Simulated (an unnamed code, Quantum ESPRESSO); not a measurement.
**Hf3WO8 in the doped fluorite structure: how far a computed U hangs on its recipe**

Wanted: U for Hf and W in Hf3WO8 in the doped fluorite structure without fitting to experiment, with its cost and its spread between recipes.

Main program and level: Quantum ESPRESSO 7.5; functionals named at each step; plane waves, U on orthogonalised atomic orbitals unless named otherwise, collinear spin, no spin–orbit coupling.

### 1. Set-up

It takes space group Pm-3m (No. 221, cubic). Conventional cell: a = 5.015 Å, b = 5.015 Å, c = 5.015 Å, α = 90.00°, β = 90.00°, γ = 90.00°. Nearest to W lie 8 O at 2.15 Å. Hf has 8 O at 2.18 Å nearest. O has 1 W at 2.15 Å and 3 Hf at 2.18 Å nearest. doped fluorite prototype, lattice typed by the model. Farther neighbours and most contacts between anions are not listed.

Coordinates:

```cif
data_structure
_symmetry_space_group_name_H-M 'P 1'
_symmetry_Int_Tables_number 1
_cell_length_a 5.0145
_cell_length_b 5.0145
_cell_length_c 5.0145
_cell_angle_alpha 90.000
_cell_angle_beta 90.000
_cell_angle_gamma 90.000
_cell_volume 126.09
loop_
_atom_site_label
_atom_site_type_symbol
_atom_site_fract_x
_atom_site_fract_y
_atom_site_fract_z
_atom_site_occupancy
W1 W 0.00000 0.00000 0.00000 1
Hf2 Hf 0.00000 0.50000 0.50000 1
Hf3 Hf 0.50000 0.00000 0.50000 1
Hf4 Hf 0.50000 0.50000 0.00000 1
O5 O 0.24777 0.24777 0.24777 1
O6 O 0.75223 0.75223 0.24777 1
O7 O 0.75223 0.24777 0.75223 1
O8 O 0.24777 0.75223 0.75223 1
O9 O 0.24777 0.24777 0.75223 1
O10 O 0.75223 0.75223 0.75223 1
O11 O 0.24777 0.75223 0.24777 1
O12 O 0.75223 0.24777 0.24777 1
```

This cell was built for the study (doped fluorite prototype, lattice typed by the model), not taken from an experiment.

The cell was relaxed beforehand in the unnamed code under PBEsol, from parallel moments.

### 2. The magnetic state

The response depends on the magnetic state, so a state is chosen first, with a typed U.

One start converged, under PBEsol with U = 2.7 eV on Hf d and U = 1.35 eV on W d, ortho-atomic projectors, Quantum ESPRESSO with GBRV potentials.

File pw.in:

```
&control
  calculation = 'scf'
  prefix = 'pw'
  outdir = './tmp/'
  pseudo_dir = './pseudo/'
  verbosity = 'low'
/
&system
  ibrav = 0
  nat = 12
  ntyp = 3
  ecutwfc = 45
  ecutrho = 360
  nbnd = 61
  occupations = 'smearing'
  smearing = 'fd'
  degauss = 0.00367493
  nspin = 2
  starting_magnetization(2) = 0.0714
/
&electrons
  conv_thr = 3.0e-08
  electron_maxstep = 120
  mixing_beta = 0.3
  mixing_mode = 'plain'
/
ATOMIC_SPECIES
  Hf 178.4900 Hf.upf
  W 183.8400 W.upf
  O 15.9990 O.upf
CELL_PARAMETERS angstrom
  5.01454456 0.00000000 0.00000000
  0.00000000 5.01454456 0.00000000
  0.00000000 0.00000000 5.01454456
ATOMIC_POSITIONS crystal
  Hf 0.00000000 0.50000000 0.50000000
  Hf 0.50000000 0.00000000 0.50000000
  Hf 0.50000000 0.50000000 0.00000000
  W 0.00000000 0.00000000 0.00000000
  O 0.24776886 0.24776886 0.24776886
  O 0.75223114 0.75223114 0.24776886
  O 0.75223114 0.24776886 0.75223114
  O 0.24776886 0.75223114 0.75223114
  O 0.24776886 0.24776886 0.75223114
  O 0.75223114 0.75223114 0.75223114
  O 0.24776886 0.75223114 0.24776886
  O 0.75223114 0.24776886 0.24776886
K_POINTS automatic
  4 4 4 0 0 0
HUBBARD {ortho-atomic}
U Hf-5d 2.7
U W-5d 1.35
```

Started as:

```sh
$ OMP_NUM_THREADS=1 mpirun -n 16 pw.x -nk 16 -in pw.in > pw.out
```

The log of the run:

```text
Program PWSCF v.7.5 starts
[...]
unit-cell volume          =     850.9246 (a.u.)^3
     number of atoms/cell      =           12
[...]
number of electrons       =        98.00
     number of Kohn-Sham states=           61
     kinetic-energy cutoff     =      45.0000  Ry
     charge density cutoff     =     360.0000  Ry
     scf convergence threshold =      3.0E-08
[...]
Exchange-correlation= SLA  PW   PSX  PSC
[...]
Hubbard projectors: ortho-atomic
     Hubbard parameters of DFT+U (Dudarev formulation) in eV:
[...]
atomic species   magnetization
[...]
48 Sym. Ops., with inversion, found
[...]
number of k points=    10  Fermi-Dirac smearing, width (Ry)=  0.0037
[...]
Number of occupied Hubbard levels =    9.9000
     Atomic wfc used for Hubbard projectors are orthogonalized
[...]
iteration #  1     ecut=    45.00 Ry     beta= 0.30
[...]
Number of occupied Hubbard levels =    5.9439
[...]
total energy              =    -892.33691426 Ry
     estimated scf accuracy    <       7.72517437 Ry
     total magnetization       =     0.13 Bohr mag/cell
     absolute magnetization    =     0.28 Bohr mag/cell
     iteration #  2     ecut=    45.00 Ry     beta= 0.30
[...]
total energy              =    -893.38208160 Ry
     estimated scf accuracy    <       1.12620847 Ry
[...]
------ SPIN DOWN ----------
[...]
k = 0.0000 0.0000-0.5000 (  4356 PWs)   bands (ev):
[...]
k = 0.0000 0.2500 0.2500 (  4342 PWs)   bands (ev):
[...]
k = 0.0000 0.2500-0.5000 (  4364 PWs)   bands (ev):
[...]
k = 0.0000-0.5000-0.5000 (  4324 PWs)   bands (ev):
[...]
k = 0.2500 0.2500 0.2500 (  4347 PWs)   bands (ev):
[...]
k = 0.2500 0.2500-0.5000 (  4324 PWs)   bands (ev):
[...]
k = 0.2500-0.5000-0.5000 (  4336 PWs)   bands (ev):
[...]
19.6677  19.6677  19.8257  20.5916  21.5650
          k =-0.5000-0.5000-0.5000 (  4272 PWs)   bands (ev):
[...]
11.0434  11.0434  11.0434  11.2133  11.2133  11.2133  11.3420  11.3420
    17.1289  17.1289  17.9614  17.9614  17.9614  18.6068  18.6068  18.6068
    19.7436  19.7436  19.7436  20.8102  21.5169
     the Fermi energy is    15.9965 ev
!    total energy              =    -893.46952152 Ry
     estimated scf accuracy    <          4.1E-09 Ry
     smearing contrib. (-TS)   =      -0.00000000 Ry
     internal energy E=F+TS    =    -893.46952151 Ry
     The total energy is F=E-TS. E is the sum of the following terms:
     one-electron contribution =    -107.36466302 Ry
     hartree contribution      =     115.48778399 Ry
     xc contribution           =    -325.35062726 Ry
     ewald contribution        =    -576.73588726 Ry
     Hubbard energy            =       0.49387205 Ry
     total magnetization       =     2.00 Bohr mag/cell
     absolute magnetization    =     2.15 Bohr mag/cell
     convergence has been achieved in  13 iterations
=------------------------------------------------------------------------------=
   JOB DONE.
=------------------------------------------------------------------------------=
```

Wall time 56 s (16 MPI ranks of Arm Neoverse N1, shared host); peak memory 2.6 GiB; 14 min of CPU time.

Spin moment in the sphere by atom:

```tsv
atom	spin moment in the sphere (μB)
W1	1.06
Hf2	0.01
Hf3	0.01
Hf4	0.01
O5	0.01
O6	0.01
O7	0.01
O8	0.01
O9	0.01
O10	0.01
O11	0.01
O12	0.01
```

### 3. Reference state for the response (PBEsol, q = 0 alone, QE, GBRV)

The response needs a tightly converged ground state with the Hubbard machinery on and a vanishing or chosen U.

The potential files are GBRV's for PBEsol; pw.x takes the functional from them.

Edit pw.in of step 2 so:

```diff
@@ -13,3 +13,4 @@
   ecutrho = 360
-  nbnd = 61
+  nbnd = 62
+  force_symmorphic = .true.
   occupations = 'smearing'
@@ -18,6 +19,6 @@
   nspin = 2
-  starting_magnetization(2) = 0.0714
+  starting_magnetization(2) = 0.0857
 /
 &electrons
-  conv_thr = 3.0e-08
+  conv_thr = 3.0e-11
   electron_maxstep = 120
@@ -50,3 +51,3 @@
 HUBBARD {ortho-atomic}
-U Hf-5d 2.7
-U W-5d 1.35
+U Hf-5d 1e-08
+U W-5d 1e-08
```

The log of the run:

```text
[banner, memory and clock lines left out]
Program PWSCF v.7.5 starts
[...]
unit-cell volume          =     850.9246 (a.u.)^3
     number of atoms/cell      =           12
[...]
number of electrons       =        98.00
     number of Kohn-Sham states=           62
     kinetic-energy cutoff     =      45.0000  Ry
     charge density cutoff     =     360.0000  Ry
     scf convergence threshold =      3.0E-11
[...]
Exchange-correlation= SLA  PW   PSX  PSC
[...]
Hubbard projectors: ortho-atomic
     Hubbard parameters of DFT+U (Dudarev formulation) in eV:
[...]
atomic species   magnetization
[...]
48 Sym. Ops., with inversion, found
[...]
number of k points=    10  Fermi-Dirac smearing, width (Ry)=  0.0037
[...]
Number of occupied Hubbard levels =    9.9000
     Atomic wfc used for Hubbard projectors are orthogonalized
[...]
iteration #  1     ecut=    45.00 Ry     beta= 0.30
[...]
Number of occupied Hubbard levels =    6.3843
[...]
total energy              =    -892.87977937 Ry
     estimated scf accuracy    <       7.50174083 Ry
     total magnetization       =     0.05 Bohr mag/cell
     absolute magnetization    =     0.12 Bohr mag/cell
     iteration #  2     ecut=    45.00 Ry     beta= 0.30
[...]
total energy              =    -893.95122460 Ry
     estimated scf accuracy    <       1.04821914 Ry
[...]
k =-0.5000-0.5000-0.5000 (  4272 PWs)   bands (ev):
[...]
------ SPIN DOWN ----------
[...]
k = 0.0000 0.0000-0.5000 (  4356 PWs)   bands (ev):
[...]
k = 0.0000 0.2500 0.2500 (  4342 PWs)   bands (ev):
[...]
k = 0.0000 0.2500-0.5000 (  4364 PWs)   bands (ev):
[...]
k = 0.0000-0.5000-0.5000 (  4324 PWs)   bands (ev):
[...]
k = 0.2500 0.2500 0.2500 (  4347 PWs)   bands (ev):
[...]
k = 0.2500 0.2500-0.5000 (  4324 PWs)   bands (ev):
[...]
k = 0.2500-0.5000-0.5000 (  4336 PWs)   bands (ev):
[...]
19.2459  19.2459  19.3409  20.2198  21.2195  21.2195
          k =-0.5000-0.5000-0.5000 (  4272 PWs)   bands (ev):
[...]
10.8839  10.8839  10.8839  11.0597  11.0597  11.0597  11.1986  11.1986
    16.5429  16.5429  17.1976  17.1976  17.1976  17.7516  17.7516  17.7516
    19.2867  19.2867  19.2867  20.3578  21.4811  21.8653
     the Fermi energy is    15.8989 ev
!    total energy              =    -893.97583953 Ry
     estimated scf accuracy    <          1.9E-11 Ry
     smearing contrib. (-TS)   =      -0.00001391 Ry
     internal energy E=F+TS    =    -893.97582562 Ry
     The total energy is F=E-TS. E is the sum of the following terms:
     one-electron contribution =    -107.24368438 Ry
     hartree contribution      =     115.28664624 Ry
     xc contribution           =    -325.28290021 Ry
     ewald contribution        =    -576.73588726 Ry
     Hubbard energy            =       0.00000000 Ry
     total magnetization       =     2.00 Bohr mag/cell
     absolute magnetization    =     2.13 Bohr mag/cell
     convergence has been achieved in  16 iterations
```

Run time: 66 s. Hardware: 16 MPI ranks; peak memory 2.7 GiB.

Read from the output:

* magnetization: 2 μB
* final state: ferromagnetic
* largest moment: 1.036 μB

### 4. Reference state for the response, fixed occupations (PBEsol, q = 0 alone, QE, GBRV)

hp.x divides by the density of states at the Fermi energy when occupations are smeared, so a state with whole occupations is run again with fixed ones.

Edit pw.in of step 3 so:

```diff
@@ -15,7 +15,5 @@
   force_symmorphic = .true.
-  occupations = 'smearing'
-  smearing = 'fd'
-  degauss = 0.00367493
+  occupations = 'fixed'
+  tot_magnetization = 2
   nspin = 2
-  starting_magnetization(2) = 0.0857
 /
@@ -26,2 +24,4 @@
   mixing_mode = 'plain'
+  startingpot = 'file'
+  startingwfc = 'file'
 /
```

The log of the run:

```text
[banner, memory and clock lines left out]
Program PWSCF v.7.5 starts
[...]
unit-cell volume          =     850.9246 (a.u.)^3
     number of atoms/cell      =           12
[...]
number of electrons       =        98.00 (up:  50.00, down:  48.00)
     number of Kohn-Sham states=           62
     kinetic-energy cutoff     =      45.0000  Ry
     charge density cutoff     =     360.0000  Ry
     scf convergence threshold =      3.0E-11
[...]
Exchange-correlation= SLA  PW   PSX  PSC
[...]
Hubbard projectors: ortho-atomic
     Hubbard parameters of DFT+U (Dudarev formulation) in eV:
[...]
atomic species   magnetization
[...]
48 Sym. Ops., with inversion, found
[...]
number of k points=    10
[...]
Number of occupied Hubbard levels =    9.7172
     Atomic wfc used for Hubbard projectors are orthogonalized
[...]
iteration #  1     ecut=    45.00 Ry     beta= 0.30
[...]
Number of occupied Hubbard levels =    9.7172
[...]
total energy              =    -893.97583738 Ry
     estimated scf accuracy    <          2.6E-09 Ry
     total magnetization       =     2.00 Bohr mag/cell
     absolute magnetization    =     2.13 Bohr mag/cell
     iteration #  2     ecut=    45.00 Ry     beta= 0.30
[...]
total energy              =    -893.97583739 Ry
     estimated scf accuracy    <          6.5E-10 Ry
     total magnetization       =     2.00 Bohr mag/cell
[...]
k = 0.2500 0.2500-0.5000 (  4324 PWs)   bands (ev):
[...]
k = 0.2500-0.5000-0.5000 (  4336 PWs)   bands (ev):
[...]
k =-0.5000-0.5000-0.5000 (  4272 PWs)   bands (ev):
[...]
------ SPIN DOWN ----------
[...]
k = 0.0000 0.0000-0.5000 (  4356 PWs)   bands (ev):
[...]
k = 0.0000 0.2500 0.2500 (  4342 PWs)   bands (ev):
[...]
k = 0.0000 0.2500-0.5000 (  4364 PWs)   bands (ev):
[...]
k = 0.0000-0.5000-0.5000 (  4324 PWs)   bands (ev):
[...]
k = 0.2500 0.2500 0.2500 (  4347 PWs)   bands (ev):
[...]
k = 0.2500 0.2500-0.5000 (  4324 PWs)   bands (ev):
[...]
k = 0.2500-0.5000-0.5000 (  4336 PWs)   bands (ev):
[...]
19.2460  19.2460  19.3409  20.2199  21.2196  21.2196
          k =-0.5000-0.5000-0.5000 (  4272 PWs)   bands (ev):
[...]
10.8840  10.8840  10.8840  11.0598  11.0598  11.0598  11.1987  11.1987
    16.5433  16.5433  17.1977  17.1977  17.1977  17.7516  17.7516  17.7516
    19.2868  19.2868  19.2868  20.3578  21.4811  21.8653
     highest occupied, lowest unoccupied level (ev):    15.6431   16.1511
!    total energy              =    -893.97583739 Ry
     estimated scf accuracy    <          1.7E-12 Ry
     The total energy is the sum of the following terms:
     one-electron contribution =    -107.24379764 Ry
     hartree contribution      =     115.28681273 Ry
     xc contribution           =    -325.28296522 Ry
     ewald contribution        =    -576.73588726 Ry
     Hubbard energy            =       0.00000000 Ry
     total magnetization       =     2.00 Bohr mag/cell
     absolute magnetization    =     2.13 Bohr mag/cell
     convergence has been achieved in   5 iterations
```

The job ended after 22 s (16 MPI ranks; peak memory 2.5 GiB).

Read from the output:

| Property | Result |
| --- | --- |
| magnetization | 2 μB |
| final state | ferromagnetic |
| largest moment | 1.036 μB |

### 5. PBEsol, q = 0 alone, QE, GBRV

The cheapest recipe shifts the site in the one cell. hp.x does this by perturbation theory on a saved ground state with a vanishing U.

File hp.in:

```
&inputhp
  prefix = 'pw'
  outdir = './tmp/'
  nq1 = 1, nq2 = 1, nq3 = 1
  conv_thr_chi = 1.0e-06
  iverbosity = 2
/
```

Started as:

```sh
$ OMP_NUM_THREADS=1 mpirun -n 16 hp.x -nk 16 -in hp.in > hp.out
```

The log of the run:

```text
[banner, memory and clock lines left out]
Program HP v.7.5 starts
[...]
Calculation of Hubbard parameters using the HP code based on DFPT
[...]
Exchange-correlation= PBESOL
[...]
unit-cell volume          =      850.9246 (a.u.)^3
     number of atoms/cell      =            12
[...]
Input Hubbard parameters (in eV):
[...]
The grid of q-points ( 1, 1, 1)  (  1 q-points ) :
[...]
Calculation for q #   1 = (   0.0000000   0.0000000   0.0000000 )
[...]
unit-cell volume          =     850.9246 (a.u.)^3
     number of atoms/cell      =           12
[...]
number of electrons       =        98.00 (up:  50.00, down:  48.00)
     number of Kohn-Sham states=           62
     kinetic-energy cutoff     =      45.0000  Ry
     charge density cutoff     =     360.0000  Ry
     Exchange-correlation= PBESOL
[...]
Hubbard projectors: ortho-atomic
     Hubbard parameters of DFT+U (Dudarev formulation) in eV:
[...]
atomic species   magnetization
[...]
16 Sym. Ops., with inversion, found
[...]
number of k points=    18
[...]
Number of occupied Hubbard levels =    9.7172
     Atomic wfc used for Hubbard projectors are orthogonalized
[...]
G cutoff =  818.8484  (  98049 G-vectors)     FFT grid: ( 60, 60, 60)
     G cutoff =  409.4242  (  34697 G-vectors)  smooth grid: ( 45, 45, 45)
[...]
Atomic wfc used for the projector on the Hubbard manifold are orthogonalized
[...]
atom #  4   q point #   1   iter #   1
      chi:   1   0.0088930699
      chi:   2   0.0088930699
      chi:   3   0.0088930699
      chi:   4  -0.2995690776
[...]
atom #  4   q point #   1   iter #   2
      chi:   1   0.0035695172   residue:    0.0053235526
      chi:   2   0.0035695172   residue:    0.0053235526
      chi:   3   0.0035695172   residue:    0.0053235526
      chi:   4  -0.1364158726   residue:    0.1631532050
[...]
atom #  4   q point #   1   iter #   3
      chi:   1   0.0034901171   residue:    0.0000794001
      chi:   2   0.0034901171   residue:    0.0000794001
[...]
atom #  4   q point #   1   iter #   4
[...]
atom #  4   q point #   1   iter #   5
[...]
atom #  4   q point #   1   iter #   6
[...]
atom #  4   q point #   1   iter #   7
[...]
atom #  4   q point #   1   iter #   8
[...]
atom #  4   q point #   1   iter #   9
[...]
atom #  4   q point #   1   iter #  10
[...]
chi:   2   0.0030997051   residue:    0.0000000274
      chi:   3   0.0030997051   residue:    0.0000000274
      chi:   4  -0.1532522675   residue:    0.0000004659
[...]
CONVERGENCE HAS BEEN REACHED
[...]
q #   1 =  0.000000000   0.000000000   0.000000000
     Post-processing calculation of Hubbard parameters ...
[...]
```

Wall time 13 min (16 MPI ranks); peak memory 4 GiB.

The response of each shell:

```tsv
site	electrons	χ₀ (1/eV)	χ (1/eV)	U (eV)
Hf (site 1 of hp.x)	1.884	-0.2533	-0.1451	2.94
Hf (site 2 of hp.x)	1.884	-0.2533	-0.1451	2.94
Hf (site 3 of hp.x)	1.884	-0.2533	-0.1451	2.94
W (site 4 of hp.x)	4.066	-0.2996	-0.1533	3.18
```

For Hf the on-site elements alone give 1/χ₀ − 1/χ = 2.94 eV, and the program reports 2.94 eV from the full matrices.

U on Hf is 2.94 eV. All images of the site are shifted together here, so the value is not converged.

The response is measured on a state that is ferromagnetic, 1.0 μB.

### 6. SCF at the computed U (PBEsol+U (2.94/3.18 eV, computed), QE, GBRV)

A last run at the computed value shows what it does to the state.

Edit pw.in of step 4 so:

```diff
@@ -14,9 +14,10 @@
   nbnd = 62
-  force_symmorphic = .true.
-  occupations = 'fixed'
-  tot_magnetization = 2
+  occupations = 'smearing'
+  smearing = 'fd'
+  degauss = 0.00367493
   nspin = 2
+  starting_magnetization(2) = 0.0857
 /
 &electrons
-  conv_thr = 3.0e-11
+  conv_thr = 3.0e-08
   electron_maxstep = 120
@@ -24,4 +25,2 @@
   mixing_mode = 'plain'
-  startingpot = 'file'
-  startingwfc = 'file'
 /
@@ -51,3 +50,3 @@
 HUBBARD {ortho-atomic}
-U Hf-5d 1e-08
-U W-5d 1e-08
+U Hf-5d 2.94
+U W-5d 3.18
```

Started as:

```sh
$ OMP_NUM_THREADS=1 mpirun -n 16 pw.x -nk 16 -in pw.in > pw.out
```

The log of the run:

```text
[banner, memory and clock lines left out]
Program PWSCF v.7.5 starts
[...]
unit-cell volume          =     850.9246 (a.u.)^3
     number of atoms/cell      =           12
[...]
number of electrons       =        98.00
     number of Kohn-Sham states=           62
     kinetic-energy cutoff     =      45.0000  Ry
     charge density cutoff     =     360.0000  Ry
[...]
The total energy is F=E-TS. E is the sum of the following terms:
     one-electron contribution =    -107.34956119 Ry
     hartree contribution      =     115.49638136 Ry
     xc contribution           =    -325.36854244 Ry
     ewald contribution        =    -576.73588726 Ry
     Hubbard energy            =       0.62434705 Ry
     total magnetization       =     2.00 Bohr mag/cell
     absolute magnetization    =     2.17 Bohr mag/cell
     convergence has been achieved in  13 iterations
[key lines of the parts left out:]
!    total energy              =    -893.33326249 Ry
the Fermi energy is    15.6283 ev
```

Elapsed: 68 s, on 16 MPI ranks; peak memory 2.8 GiB; 17 min of CPU time.

This step gave:

| Quantity | Value |
| --- | --- |
| magnetization | 2 μB |
| final state | ferromagnetic |
| largest moment | 1.085 μB |

### 7. Reference state for the response (PBEsol, q-mesh 2×2×2, with V, QE, GBRV)

The response needs a tightly converged ground state with the Hubbard machinery on and a vanishing or chosen U.

Edit pw.in of step 6 so:

```diff
@@ -14,2 +14,3 @@
   nbnd = 62
+  force_symmorphic = .true.
   occupations = 'smearing'
@@ -21,3 +22,3 @@
 &electrons
-  conv_thr = 3.0e-08
+  conv_thr = 3.0e-11
   electron_maxstep = 120
@@ -50,3 +51,13 @@
 HUBBARD {ortho-atomic}
-U Hf-5d 2.94
-U W-5d 3.18
+V Hf-5d Hf-5d 1 1 1e-08
+V Hf-5d Hf-5d 2 2 1e-08
+V Hf-5d Hf-5d 3 3 1e-08
+V W-5d W-5d 4 4 1e-08
+V O-2p O-2p 5 5 1e-08
+V O-2p O-2p 6 6 1e-08
+V O-2p O-2p 7 7 1e-08
+V O-2p O-2p 8 8 1e-08
+V O-2p O-2p 9 9 1e-08
+V O-2p O-2p 10 10 1e-08
+V O-2p O-2p 11 11 1e-08
+V O-2p O-2p 12 12 1e-08
```

The log of the run:

```text
[banner, memory and clock lines left out]
Program PWSCF v.7.5 starts
[...]
unit-cell volume          =     850.9246 (a.u.)^3
     number of atoms/cell      =           12
[...]
number of electrons       =        98.00
     number of Kohn-Sham states=           62
     kinetic-energy cutoff     =      45.0000  Ry
     charge density cutoff     =     360.0000  Ry
     scf convergence threshold =      3.0E-11
[...]
estimated scf accuracy    <          1.9E-11 Ry
[...]
one-electron contribution =    -107.24368439 Ry
     hartree contribution      =     115.28664624 Ry
     xc contribution           =    -325.28290022 Ry
     ewald contribution        =    -576.73588726 Ry
     Hubbard energy            =       0.00000001 Ry
     total magnetization       =     2.00 Bohr mag/cell
     absolute magnetization    =     2.13 Bohr mag/cell
     convergence has been achieved in  16 iterations
[...]
[key lines of the parts left out:]
!    total energy              =    -893.97583953 Ry
```

Run time: 89 s. Hardware: 16 MPI ranks; peak memory 2.8 GiB.

Read from the output:

| Property | Result |
| --- | --- |
| magnetization | 2 μB |
| final state | ferromagnetic |
| largest moment | 1.036 μB |

[end of part 1 of 2]

[Logs and program files are shortened in this print: banners, set-up blocks, solver, clock and traceback lines can be left out without a mark of their own.]

[Logs are printed without paths, hosts, clocks, repeated set-up lines and the standing remarks that a program may print on its own settings, such as how far it seeks lower states.]

[Hosts, paths, dates, database ids (printed as entryN), source tags and the programs' standing remarks are cut or masked in the printed files.]

[Where a cell is said to come from a database of computed structures, the database is the Materials Project.]
